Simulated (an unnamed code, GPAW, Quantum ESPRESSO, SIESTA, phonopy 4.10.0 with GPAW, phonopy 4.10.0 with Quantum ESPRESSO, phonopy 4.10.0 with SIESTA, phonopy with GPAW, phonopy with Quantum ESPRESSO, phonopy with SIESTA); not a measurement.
# NaTaTe3 (Pm-3m): zone-centre modes from displaced atoms

Aim: the zone-centre modes of NaTaTe3 (Pm-3m) from the forces on displaced atoms, in more than one program.

Main program and level: Quantum ESPRESSO 7.5; DFT PBEsol, plane waves, GBRV ultrasoft pseudopotentials (first level).

The structure was built from a prototype and need not be the compound's stable phase.

## Step 1: The starting structure

It takes space group Pm-3m (No. 221, cubic). The conventional cell has a = 5.529 Å, b = 5.529 Å, c = 5.529 Å, α = 90.00°, β = 90.00°, γ = 90.00°. Na has 12 Te at 3.91 Å nearest. Ta has 6 Te at 2.76 Å nearest. Nearest to Te lie 2 Ta at 2.76 Å and 4 Na at 3.91 Å. Farther neighbours and most contacts between anions are not listed.

## Step 2: A first look

A cheap run with smearing and empty bands tells whether the crystal has a gap, which sets the smearing width and the k meshes later on.

This step: DFT PBEsol, scalar-relativistic, plane waves, PAW; PAW set soft_1 (unnamed code).

Input file input.yaml:

```yaml
crystal:
  lattice:
    - [5.529, 0.0, 0.0]
    - [0.0, 5.529, 0.0]
    - [0.0, 0.0, 5.529]
  atoms:
    - { symbol: Na, position: [0.0, 0.0, 0.0] }
    - { symbol: Ta, position: [0.5, 0.5, 0.5] }
    - { symbol: Te, position: [0.5, 0.5, 0.0] }
    - { symbol: Te, position: [0.5, 0.0, 0.5] }
    - { symbol: Te, position: [0.0, 0.5, 0.5] }
kpoints:
  mp_grid: { grid: [4, 4, 4] }
hamiltonian:
  xc: pbesol
  pseudopotentials: { kind: paw, paw: { folder: soft_1 }, xc_functional: pbe }
scf:
  occupations: { method: gaussian, width: 0.1 }
output:
  forces: true
  stress: true
  eigenvalues: true
```

Run with:

```bash
dft run input.yaml --threads 4 --pin off --max-ram 9216MiB --backend cpu --events-out ev --progress --plain --runs-dir out
```

The runs that follow: the level's own cell, Quantum ESPRESSO PBEsol; displaced cells, Quantum ESPRESSO PBEsol (own cell); force constants by phonopy, Quantum ESPRESSO PBEsol (own cell); forces on displaced atoms, SIESTA PBEsol DZP; from forces to phonons, SIESTA PBEsol DZP; side by side: Quantum ESPRESSO PBEsol GBRV ultrasoft 45 (own cell) and SIESTA PBEsol DZP; displaced cells, GPAW LDA szp(dzp); force constants by phonopy, GPAW LDA szp(dzp); side by side: Quantum ESPRESSO PBEsol GBRV ultrasoft 45 (own cell) and GPAW LDA szp(dzp); all levels side by side. Settings of the main run: X PBEsol, P GBRV ultrasoft, cutoff 45 Ry, smearing width 0.00735 Ry, 6×6×6 k-mesh, own relaxed cell on, 1×1×1 supercell, displacement 0.02 Å, n displaced cells 3.

Q: Predict the highest and lowest optical mode, Quantum ESPRESSO PBEsol GBRV ultrasoft 45 (own cell); and highest optical zone-centre mode (first level).

With Quantum ESPRESSO PBEsol the optical modes of NaTaTe3 at the zone centre run from 51i to 184 cm⁻¹, so the structure is a saddle point at this level. In the first level's cell, GPAW LDA szp(dzp) misses Quantum ESPRESSO PBEsol GBRV ultrasoft 45 by 5.8 %, and SIESTA PBEsol DZP, the farthest, misses it by 9.1 % of its highest frequency (root mean square). SIESTA PBEsol DZP and GPAW LDA szp(dzp) stand 5.0 % apart by the same measure.

- highest and lowest optical mode, Quantum ESPRESSO PBEsol GBRV ultrasoft 45 (own cell): 184 and -51 cm⁻¹
- highest and lowest optical mode, SIESTA PBEsol DZP: 183 and -82 cm⁻¹
- highest and lowest optical mode, GPAW LDA szp(dzp): 183 and -68 cm⁻¹
- highest optical zone-centre mode (no LO-TO term) (first level): 184.0 cm⁻¹

Imaginary modes count as negative numbers here; near zero a small change of the force constants moves a frequency far, so these shares overstate differences in soft modes and another measure could rank the levels otherwise. The levels ran on unlike k meshes (6×6×6 and 8×8×8), which enters the differences in a metal. Where modes are paired by rank, a crossing of modes can hide larger changes than these shares show. Every level has imaginary modes at the zone centre, so this structure is a saddle point. These are harmonic frequencies at zero temperature: anharmonic shifts and linewidths and thermal expansion are left out. Spin-orbit coupling is left out, which can matter for the heavy elements here. In a metal the frequencies hang on the k mesh and the smearing, most of all near Kohn anomalies. The unnamed code's run uses PAW files made for PBE under another functional. The structure is a hypothetical one, built on a prototype. The electrons are smeared by 0.1 eV in the forces, which acts like an electron temperature; in a metal or semimetal, modes can move by several per cent with it and with the k mesh.

Measured cost (NaTaTe3, 5 atoms), on shared hosts:

| program | run | level | k-mesh | cutoff | hardware | wall time |
| --- | --- | --- | --- | --- | --- | --- |
| unnamed code | SCF | PBEsol | 4×4×4 | 420 eV | 4 threads of Arm Neoverse V1 | 1.6 s |

[Host names and launcher messages were left out of these logs when they were recorded.]

[Logs are printed without paths, hosts, clocks, repeated set-up lines and the standing remarks that a program may print on its own settings, such as how far it seeks lower states.]

[Hosts, paths, dates, database ids (printed as entryN), source tags and the programs' standing remarks are cut or masked in the printed files.]
